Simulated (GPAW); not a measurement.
## Fe2 W1 Fe2 001: which magnetic order is lowest

Wanted: the moments of Fe2 W1 Fe2 001 and the energy of each order that was tried.

Program: GPAW 26.7.0. Level of theory: PBE; plane waves with GPAW's PAW setups, scalar-relativistic. Results are calculated unless marked as measured.

## Step 1: The starting structure

The cell holds 5 atoms: 4 Fe and 1 W. Its edges and angles: a = 3.165 Å, b = 3.165 Å, c = 17.116 Å, α = 90.0°, β = 90.0°, γ = 90.0°. ideal sites on the substrate's mesh, layer spacings from atomic volumes, unrelaxed, 12 A of vacuum. Vacuum lies along c.

## Step 2: Run 1 (ferro ++++)

Parallel moments need no larger cell; this start tests for a ferromagnetic state only.

Input file order1.py:

```python
import json
import numpy as np
from ase import Atoms
from ase.parallel import paropen, parprint
from gpaw import GPAW

atoms = Atoms(['Fe', 'Fe', 'W', 'Fe', 'Fe'],
    cell=[[3.165, 0.0, 0.0],
         [0.0, 3.165, 0.0],
         [0.0, 0.0, 17.116187]],
    scaled_positions=[[0.0, 0.0, 0.350545],
         [0.5, 0.5, 0.419367],
         [0.0, 0.0, 0.5],
         [0.5, 0.5, 0.580633],
         [0.0, 0.0, 0.649455]],
    pbc=True,
    magmoms=[2.6, 2.6, 0.0, 2.6, 2.6])
atoms.calc = GPAW(mode={'name': 'pw', 'ecut': 450},
    xc='PBE',
    kpts={'size': (20, 20, 1), 'gamma': True},
    occupations={'name': 'fermi-dirac', 'width': 0.05},
    convergence={'density': 1e-05, 'energy': 1e-05},
    maxiter=200,
    mixer={'name': 'pulay', 'beta': 0.03, 'nmaxold': 8, 'weight': 100},
    symmetry={'tolerance': 1e-4},
    txt='order1.txt')
e = atoms.get_potential_energy(force_consistent=True)
res = {'free_energy': e, 'energy_sigma0': atoms.get_potential_energy(), 'fermi_energy': atoms.calc.get_fermi_level()}
res['moments'] = atoms.get_magnetic_moments().tolist()
res['total'] = atoms.get_magnetic_moment()
parprint('site moments (muB):', np.round(res['moments'], 3))
parprint(f"total moment: {res['total']:.3f} muB")
parprint(f'free energy: {e:.6f} eV')
atoms.calc.write('order1.gpw')
with paropen('results.json', 'w') as f:
    json.dump(res, f)
```

Run with:

```bash
$ OMP_NUM_THREADS=1 mpirun -n 4 gpaw python order1.py > order1.log
```

Numbers of over 12 decimals in the logs are rounded to 6 here.

Output:

```text
site moments (muB): [ 2.819  1.925 -0.421  1.925  2.819]
total moment: 9.138 muB
free energy: -43.920583 eV

--- order1.txt ---
Input parameters:
  mode=PW(ecut=450),
  convergence={'density': 1e-05, 'energy': 1e-05},
  kpts=MonkhorstPack(size=(20, 20, 1), gamma=True),
  maxiter=200,
  mixer=Pulay(name='pulay', nmaxold=8, beta=0.03, weight=100, sigma=0.015, g_ss=None),
  occupations=Occupations(name='fermi-dirac', width=0.05),
  symmetry=Symmetry(tolerance=0.0001),
  xc=XC(name='PBE')

Diagonalizing LCAO Hamiltonian
Converting LCAO to pw mode
   .-------.
  /|       |
 * |       |
 | |       |
 | |       |
 | |       |
 | |       |
 | |       |
 | |       |
 Fe|       |
 | |  Fe   |
 | |       |
 W |       |
 | |  Fe   |
 | |       |
 | |       |
 Fe|       |
 | |       |
 | |       |
 | |       |
 | |       |
 | .-------.
 |/       /
 *-------*

Atoms  # Å, Bohr magnetons
|   | symbol |        x |        y |         z |    initial magnetic moments |
|---|--------|----------|----------|-----------|-----------------------------|
| 0 |     Fe | 0.000000 | 0.000000 |  5.999994 | ( 0.0000,  0.0000,  2.6000) |
| 1 |     Fe | 1.582500 | 1.582500 |  7.177964 | ( 0.0000,  0.0000,  2.6000) |
| 2 |      W | 0.000000 | 0.000000 |  8.558094 | ( 0.0000,  0.0000,  0.0000) |
| 3 |     Fe | 1.582500 | 1.582500 |  9.938223 | ( 0.0000,  0.0000,  2.6000) |
| 4 |     Fe | 0.000000 | 0.000000 | 11.116193 | ( 0.0000,  0.0000,  2.6000) |

Unit cell  # Å
| periodic |        x |        y |         z |   lengths |    angles |
|----------|----------|----------|-----------|-----------|-----------|
|      yes | 3.165000 | 0.000000 |  0.000000 |  3.165000 | 90.000000 |
|      yes | 0.000000 | 3.165000 |  0.000000 |  3.165000 | 90.000000 |
|      yes | 0.000000 | 0.000000 | 17.116187 | 17.116187 | 90.000000 |

Number of symmetries: 16

BZ-sampling:
  Number of BZ points: 400
  Number of IBZ points: 66

  Monkhorst-Pack size: [20, 20, 1]
  Monkhorst-Pack shift: [0.025, 0.025, 0.0]

K-points  # in reciprocal-cell coordinates
|     |                                coordinates |     weight |
|-----|--------------------------------------------|------------|
|   0 | ( -0.00000000,  -0.00000000,   0.00000000) | 0.00250000 |
|   1 | (  0.05000000,  -0.00000000,   0.00000000) | 0.01000000 |
|   2 | (  0.05000000,   0.05000000,   0.00000000) | 0.01000000 |
|   3 | (  0.10000000,  -0.00000000,   0.00000000) | 0.01000000 |
|   4 | (  0.10000000,   0.05000000,   0.00000000) | 0.02000000 |
|   5 | (  0.10000000,   0.10000000,   0.00000000) | 0.01000000 |
|   6 | (  0.15000000,  -0.00000000,   0.00000000) | 0.01000000 |
|   7 | (  0.15000000,   0.05000000,   0.00000000) | 0.02000000 |
|   8 | (  0.15000000,   0.10000000,   0.00000000) | 0.02000000 |
|   9 | (  0.15000000,   0.15000000,   0.00000000) | 0.01000000 |
| ... |                                            |            |
|  65 | (  0.50000000,   0.50000000,   0.00000000) | 0.00250000 |

Plane wave coefficients: 3795
Cutoff: 450.000000 eV

Spin-components: 2 (collinear spins)
Bands:           38
Projectors:      30
Spin-degeneracy: 1
Datatype:        complex128

Parallelization:
  kpt:    4
  domain: 1
  band:   1

Density:
  Valence electrons: 46.0
  Components: 2
  Grid points: [16 16 84]
  Charge: 0.0  # |e|

Potential:
  Grid points: [16 16 84]

species:
  Fe:
    name:    Iron
    Z:       26.0
    valence: 8
    core:    18
    charge:  0.0  # [|e|]
    compensation charges:
      type: gauss
      rc: 0.33  # [Å]
      lmax: 2
    cutoffs:
      filter: 2.06  # [Å]
      core: 2.67  # [Å]
    projectors
    | kind |    occ | energy [eV] | rcut [Å] |
    |------|--------|-------------|----------|
    |   4s |  2.000 |      -5.291 |    1.164 |
    |   4p |  0.000 |      -1.326 |    1.058 |
    |   3d |  6.000 |      -7.505 |    1.058 |
    |    s |        |      21.920 |    1.164 |
    |    p |        |      25.885 |    1.058 |
    |    d |        |      19.706 |    1.058 |

    Using partial waves for Fe as LCAO basis

  W:
    name:    Tungsten
    Z:       74.0
    valence: 14
    core:    60
    charge:  0.0  # [|e|]
    compensation charges:
      type: gauss
      rc: 0.40  # [Å]
      lmax: 2
    cutoffs:
      filter: 2.36  # [Å]
      core: 3.02  # [Å]
    projectors
    | kind |    occ | energy [eV] | rcut [Å] |
    |------|--------|-------------|----------|
    |   5s |  2.000 |     -78.830 |    1.344 |
    |   6s |  2.000 |      -5.697 |    1.344 |
    |   5p |  6.000 |     -43.233 |    1.355 |
    |   6p |  0.000 |      -1.367 |    1.355 |
    |   5d |  4.000 |      -4.494 |    1.228 |
    |    d |        |      22.717 |    1.228 |

    Using partial waves for W as LCAO basis

Reference energy: -577249.490055  # eV

eigensolver:
  PPCG
  Converge bands: occupied
  niter=2

density mixing:
  Pulay-Mixer
  Linear mixing parameters: 0.03
  Old densities: 8
  Fourier metric: weight=100, sigma=0.015

occupation numbers:
  Fermi-Dirac:
    width: 0.0500  # eV

poisson solver:
  ecut: 3600.000000  # eV

xc functional:
  name: PBE with 2 nearest neighbor stencil

convergence criteria:
- Maximum integral of absolute [dens]ity change: 1e-05 electrons / valence electron
- Maximum [total energy] change in last 3 cyles: 1e-05 eV / valence electron
- Maximum integral of absolute [eigenst]ate change: 4e-08 eV^2 / valence electron
maximum number of iterations: 200

SCF iterations
|iter     |      energy | eigst |  dens |  magmom |
|---------|-------------|-------|-------|---------|
|iter:   1|       0s |  -45.757659 | +0.26 |       | +10.4167|
|iter:   2|       3s |  -45.214849 | -1.48 | -0.80 | +10.3777|
|iter:   3|       7s |  -44.781643 | -2.20 | -0.87 | +10.3228|
|iter:   4|      10s |  -43.826182 | -1.29 | -0.92 | +10.1118|
|iter:   5|      13s |  -43.614024 | -1.65 | -1.07 |  +9.9871|
|iter:   6|      17s |  -43.657920 | -2.73 | -1.17 | +10.0328|
|iter:   7|      20s |  -43.690896 | -2.23 | -1.12 |  +9.8753|
|iter:   8|      23s |  -43.739341 | -1.62 | -1.24 |  +9.6562|
|iter:   9|      27s |  -43.758836 | -2.85 | -1.43 |  +9.6341|
|iter:  10|      30s |  -43.799315 | -2.55 | -1.44 |  +9.5373|
[... 29 iterations left out ...]
|iter:  40|     123s |  -43.899761c| -7.80c| -4.34 |  +9.1380|
|iter:  41|     124s |  -43.899761c| -8.22c| -4.58 |  +9.1378|
|iter:  42|     126s |  -43.899762c| -8.09c| -4.64 |  +9.1376|
|iter:  43|     127s |  -43.899762c| -8.24c| -4.82 |  +9.1375|
|iter:  44|     129s |  -43.899762c| -8.97c| -4.81 |  +9.1375|
|iter:  45|     130s |  -43.899762c| -8.77c| -4.82 |  +9.1376|
|iter:  46|     132s |  -43.899762c| -9.02c| -4.88 |  +9.1376|
|iter:  47|     133s |  -43.899762c| -9.20c| -4.93 |  +9.1376|
|iter:  48|     135s |  -43.899762c| -9.14c| -4.96 |  +9.1376|
|iter:  49|     136s |  -43.899762c| -9.18c| -5.04c|  +9.1376|

Converged in 49 steps
Energy contributions relative to reference atoms: (reference = -577249.490055)

Energy contributions:
  Kinetic:          26.792504
  Coulomb:         -25.308333
  Zero:              0.501084
  External:          0.000000
  Xc:              -45.864196
  Entropy:          -0.041643
  Spinorbit:         0.000000
  ----------------------------
  Free energy:     -43.920583
  Extrapolated:    -43.899762

dipole moment: (-27.184728, -27.184728, -0.000320)  # |e|*Ang

Total magnetic moment: (0.000000, 0.000000, 9.137580)

Local magnetic moments
|        x |        y |         z |
|----------|----------|-----------|
| 0.000000 | 0.000000 |  2.819499 |  # Fe   0
| 0.000000 | 0.000000 |  1.925230 |  # Fe   1
| 0.000000 | 0.000000 | -0.420588 |  # W    2
| 0.000000 | 0.000000 |  1.925230 |  # Fe   3
| 0.000000 | 0.000000 |  2.819499 |  # Fe   4

Fermi level: 1.862
Eigenvalues  # (at kpt = [-0.000, -0.000, 0.000])
| band index |      eig [eV] | occ [0-1] |      eig [eV] | occ [0-1] |
|------------|---------------|-----------|---------------|-----------|
|          0 |       -72.085 |     1.000 |       -72.280 |     1.000 |
|        ... |               |           |               |           |
|         17 |        -0.639 |     1.000 |         1.362 |     1.000 |
|         18 |        -0.136 |     1.000 |         1.833 |     0.640 |
|         19 |        -0.008 |     1.000 |         1.833 |     0.640 |
|         20 |         0.041 |     1.000 |         1.849 |     0.566 |
|         21 |         0.054 |     1.000 |         1.907 |     0.289 |
|         22 |         0.054 |     1.000 |         2.406 |     0.000 |
|         23 |         0.139 |     1.000 |         2.406 |     0.000 |
|         24 |         0.139 |     1.000 |         2.746 |     0.000 |
|         25 |         0.770 |     1.000 |         2.831 |     0.000 |
|         26 |         1.102 |     1.000 |         3.249 |     0.000 |
|         27 |         1.684 |     0.972 |         3.346 |     0.000 |
|         28 |         2.383 |     0.000 |         3.605 |     0.000 |
|         29 |         2.754 |     0.000 |         3.904 |     0.000 |
|         30 |         2.982 |     0.000 |         3.904 |     0.000 |
|         31 |         2.982 |     0.000 |         4.131 |     0.000 |
|        ... |               |           |               |           |
|         37 |         9.474 |     0.000 |         9.818 |     0.000 |

No gap
No difference between direct/indirect transitions
```

It took 2.4 min on 4 MPI ranks of AMD EPYC 9R14 (Zen 4), shared host; peak memory 1.2 GiB; 9.7 min of CPU time.

Spin moment in the augmentation sphere by atom:

```tsv
atom	spin moment in the augmentation sphere (μB)
Fe1	2.82
Fe2	1.93
W3	-0.42
Fe4	1.93
Fe5	2.82
```

Read from the output:

| Item | Value |
| --- | --- |
| magnetization | 9.138 μB |
| final state | ferromagnetic |

After 49 cycles the largest moment stands at 2.82 μB.

## Step 3: Order 2, typed as antiferro ++--

An opposed order shows whether the pairs that it reverses prefer unlike signs.

order2.py is the script of step 2 with these lines changed:

```diff
@@ -16,3 +16,3 @@
     pbc=True,
-    magmoms=[2.6, 2.6, 0.0, 2.6, 2.6])
+    magmoms=[2.6, 2.6, 0.0, -2.6, -2.6])
 atoms.calc = GPAW(mode={'name': 'pw', 'ecut': 450},
@@ -25,3 +25,3 @@
     symmetry={'tolerance': 1e-4},
-    txt='order1.txt')
+    txt='order2.txt')
 e = atoms.get_potential_energy(force_consistent=True)
@@ -33,3 +33,3 @@
 parprint(f'free energy: {e:.6f} eV')
-atoms.calc.write('order1.gpw')
+atoms.calc.write('order2.gpw')
 with paropen('results.json', 'w') as f:
```

Run with:

```bash
$ OMP_NUM_THREADS=1 mpirun -n 4 gpaw python order2.py > order2.log
```

Output:

```text
site moments (muB): [ 2.873  1.962  0.    -1.962 -2.873]
total moment: -0.000 muB
free energy: -43.922103 eV

--- order2.txt ---
Input parameters:
  mode=PW(ecut=450),
  convergence={'density': 1e-05, 'energy': 1e-05},
  kpts=MonkhorstPack(size=(20, 20, 1), gamma=True),
  maxiter=200,
  mixer=Pulay(name='pulay', nmaxold=8, beta=0.03, weight=100, sigma=0.015, g_ss=None),
  occupations=Occupations(name='fermi-dirac', width=0.05),
  symmetry=Symmetry(tolerance=0.0001),
  xc=XC(name='PBE')

Diagonalizing LCAO Hamiltonian
Converting LCAO to pw mode
   .-------.
  /|       |
 * |       |
 | |       |
 | |       |
 | |       |
 | |       |
 | |       |
 | |       |
 Fe|       |
 | |  Fe   |
 | |       |
 W |       |
 | |  Fe   |
 | |       |
 | |       |
 Fe|       |
 | |       |
 | |       |
 | |       |
 | |       |
 | .-------.
 |/       /
 *-------*

Atoms  # Å, Bohr magnetons
|   | symbol |        x |        y |         z |    initial magnetic moments |
|---|--------|----------|----------|-----------|-----------------------------|
| 0 |     Fe | 0.000000 | 0.000000 |  5.999994 | ( 0.0000,  0.0000,  2.6000) |
| 1 |     Fe | 1.582500 | 1.582500 |  7.177964 | ( 0.0000,  0.0000,  2.6000) |
| 2 |      W | 0.000000 | 0.000000 |  8.558094 | ( 0.0000,  0.0000,  0.0000) |
| 3 |     Fe | 1.582500 | 1.582500 |  9.938223 | ( 0.0000,  0.0000, -2.6000) |
| 4 |     Fe | 0.000000 | 0.000000 | 11.116193 | ( 0.0000,  0.0000, -2.6000) |

Unit cell  # Å
| periodic |        x |        y |         z |   lengths |    angles |
|----------|----------|----------|-----------|-----------|-----------|
|      yes | 3.165000 | 0.000000 |  0.000000 |  3.165000 | 90.000000 |
|      yes | 0.000000 | 3.165000 |  0.000000 |  3.165000 | 90.000000 |
|      yes | 0.000000 | 0.000000 | 17.116187 | 17.116187 | 90.000000 |

Number of symmetries: 8

BZ-sampling:
  Number of BZ points: 400
  Number of IBZ points: 66

  Monkhorst-Pack size: [20, 20, 1]
  Monkhorst-Pack shift: [0.025, 0.025, 0.0]

Plane wave coefficients: 3795
Cutoff: 450.000000 eV

Spin-components: 2 (collinear spins)
Bands:           32
Projectors:      30
Spin-degeneracy: 1
Datatype:        complex128

Parallelization:
  kpt:    4
  domain: 1
  band:   1

Density:
  Valence electrons: 46.0
  Components: 2
  Grid points: [16 16 84]
  Charge: 0.0  # |e|

Potential:
  Grid points: [16 16 84]

[... setups left out ...]
Reference energy: -577249.490055  # eV

eigensolver:
  PPCG
  Converge bands: occupied
  niter=2

density mixing:
  Pulay-Mixer
  Linear mixing parameters: 0.03
  Old densities: 8
  Fourier metric: weight=100, sigma=0.015

occupation numbers:
  Fermi-Dirac:
    width: 0.0500  # eV

poisson solver:
  ecut: 3600.000000  # eV

xc functional:
  name: PBE with 2 nearest neighbor stencil

convergence criteria:
- Maximum integral of absolute [dens]ity change: 1e-05 electrons / valence electron
- Maximum [total energy] change in last 3 cyles: 1e-05 eV / valence electron
- Maximum integral of absolute [eigenst]ate change: 4e-08 eV^2 / valence electron
maximum number of iterations: 200

SCF iterations
|iter     |      energy | eigst |  dens |  magmom |
|---------|-------------|-------|-------|---------|
|iter:   1|       0s |  -45.649796 | +0.28 |       |  +0.0000|
|iter:   2|       3s |  -45.123922 | -1.34 | -0.84 |  -0.0000|
|iter:   3|       6s |  -44.666260 | -1.81 | -0.91 |  +0.0000|
|iter:   4|       8s |  -43.779756 | -0.92 | -0.97 |  +0.0000|
|iter:   5|      11s |  -43.617033 | -1.51 | -1.12 |  +0.0000|
|iter:   6|      14s |  -43.652684 | -1.50 | -1.21 |  -0.0000|
|iter:   7|      16s |  -43.686711 | -1.66 | -1.29 |  +0.0000|
|iter:   8|      19s |  -43.719374 | -2.00 | -1.39 |  -0.0000|
|iter:   9|      22s |  -43.794158 | -2.67 | -1.46 |  +0.0000|
|iter:  10|      24s |  -43.885435 | -1.94 | -1.51 |  -0.0000|
[... 26 iterations left out ...]
|iter:  37|      94s |  -43.899947c| -7.47c| -4.32 |  -0.0000|
|iter:  38|      95s |  -43.899946c| -7.84c| -4.53 |  -0.0000|
|iter:  39|      97s |  -43.899946c| -8.00c| -4.59 |  +0.0000|
|iter:  40|      98s |  -43.899945c| -8.26c| -4.68 |  -0.0000|
|iter:  41|      99s |  -43.899945c| -8.49c| -4.73 |  -0.0000|
|iter:  42|     100s |  -43.899945c| -8.64c| -4.78 |  -0.0000|
|iter:  43|     102s |  -43.899944c| -8.67c| -4.81 |  -0.0000|
|iter:  44|     103s |  -43.899944c| -8.71c| -4.89 |  -0.0000|
|iter:  45|     104s |  -43.899943c| -8.75c| -4.98 |  -0.0000|
|iter:  46|     106s |  -43.899943c| -8.77c| -5.04c|  -0.0000|

Converged in 46 steps
Energy contributions relative to reference atoms: (reference = -577249.490055)

Energy contributions:
  Kinetic:          27.109803
  Coulomb:         -25.499831
  Zero:              0.497863
  External:          0.000000
  Xc:              -45.985618
  Entropy:          -0.044320
  Spinorbit:         0.000000
  ----------------------------
  Free energy:     -43.922103
  Extrapolated:    -43.899943

dipole moment: (-27.194328, -27.194328, -0.000320)  # |e|*Ang

Total magnetic moment: (0.000000, 0.000000, -0.000000)

Local magnetic moments
|        x |        y |         z |
|----------|----------|-----------|
| 0.000000 | 0.000000 |  2.873471 |  # Fe   0
| 0.000000 | 0.000000 |  1.962275 |  # Fe   1
| 0.000000 | 0.000000 |  0.000000 |  # W    2
| 0.000000 | 0.000000 | -1.962275 |  # Fe   3
| 0.000000 | 0.000000 | -2.873471 |  # Fe   4

Fermi level: 1.783
Eigenvalues  # (at kpt = [-0.000, -0.000, 0.000])
| band index |      eig [eV] | occ [0-1] |      eig [eV] | occ [0-1] |
|------------|---------------|-----------|---------------|-----------|
|          0 |       -72.150 |     1.000 |       -72.150 |     1.000 |
|        ... |               |           |               |           |
|         17 |        -0.013 |     1.000 |        -0.013 |     1.000 |
|         18 |         0.524 |     1.000 |         0.524 |     1.000 |
|         19 |         1.044 |     1.000 |         1.044 |     1.000 |
|         20 |         1.265 |     1.000 |         1.265 |     1.000 |
|         21 |         1.265 |     1.000 |         1.265 |     1.000 |
|         22 |         1.288 |     1.000 |         1.288 |     1.000 |
|         23 |         1.742 |     0.693 |         1.742 |     0.693 |
|         24 |         1.742 |     0.693 |         1.742 |     0.693 |
|         25 |         1.846 |     0.220 |         1.846 |     0.220 |
|         26 |         2.546 |     0.000 |         2.546 |     0.000 |
|         27 |         2.934 |     0.000 |         2.934 |     0.000 |
|         28 |         3.196 |     0.000 |         3.196 |     0.000 |
|         29 |         3.523 |     0.000 |         3.523 |     0.000 |
|         30 |         3.523 |     0.000 |         3.523 |     0.000 |
|         31 |         3.811 |     0.000 |         3.811 |     0.000 |

No gap
No difference between direct/indirect transitions
```

Run time: 1.9 min. Hardware: 4 MPI ranks; peak memory 1.1 GiB.

Spin moment in the augmentation sphere by atom:

```tsv
atom	spin moment in the augmentation sphere (μB)
Fe1	2.87
Fe2	1.96
W3	0.00
Fe4	-1.96
Fe5	-2.87
```

Read from the output:

```yaml
magnetization: 0 μB
final_state: antiferromagnetic
```

It lies 0.380 meV a seeded atom under the first start, and its largest moment is 2.87 μB against 2.82 μB.

## Step 4: Ranking

These are free energies at a smearing of 0.05 eV, so its entropy term is in the differences. They are divided by the number of seeded atoms, so that cells of unlike size compare.

Orders:

```tsv
start	final state	typed order kept	energy over the lowest (meV a seeded atom)	largest site moment (μB)	net moment (μB a primitive cell)	mesh matched	CPU time (s)
ferro ++++	ferromagnetic	yes	0.3799	2.82	9.138	yes	580.9
antiferro ++--	antiferromagnetic	yes	0	2.873	0	yes	452.7
```

## Step 5: Outcome

```json
{
 "lowest state found": "antiferromagnetic (typed antiferro ++--)",
 "largest site moment": "2.87 μB",
 "next state": "ferromagnetic, 0.380 meV a seeded atom higher"
}
```

The lowest state found is antiferromagnetic, reached from the start antiferro ++--, with moments up to 2.87 μB. The two lowest states lie so close that the mesh, the functional or spin–orbit coupling could swap them. Only 2 starts are shown; other collinear patterns, canted and longer-period orders are not.

[Logs and program files are shortened in this print: banners, set-up blocks, solver, clock and traceback lines can be left out without a mark of their own.]

[Logs are printed without paths, hosts, clocks, repeated set-up lines and the standing remarks that a program may print on its own settings, such as how far it seeks lower states.]

[Hosts, paths, dates, database ids (printed as entryN), source tags and the programs' standing remarks are cut or masked in the printed files.]

[Where a cell is said to come from a database of computed structures, the database is the Materials Project.]
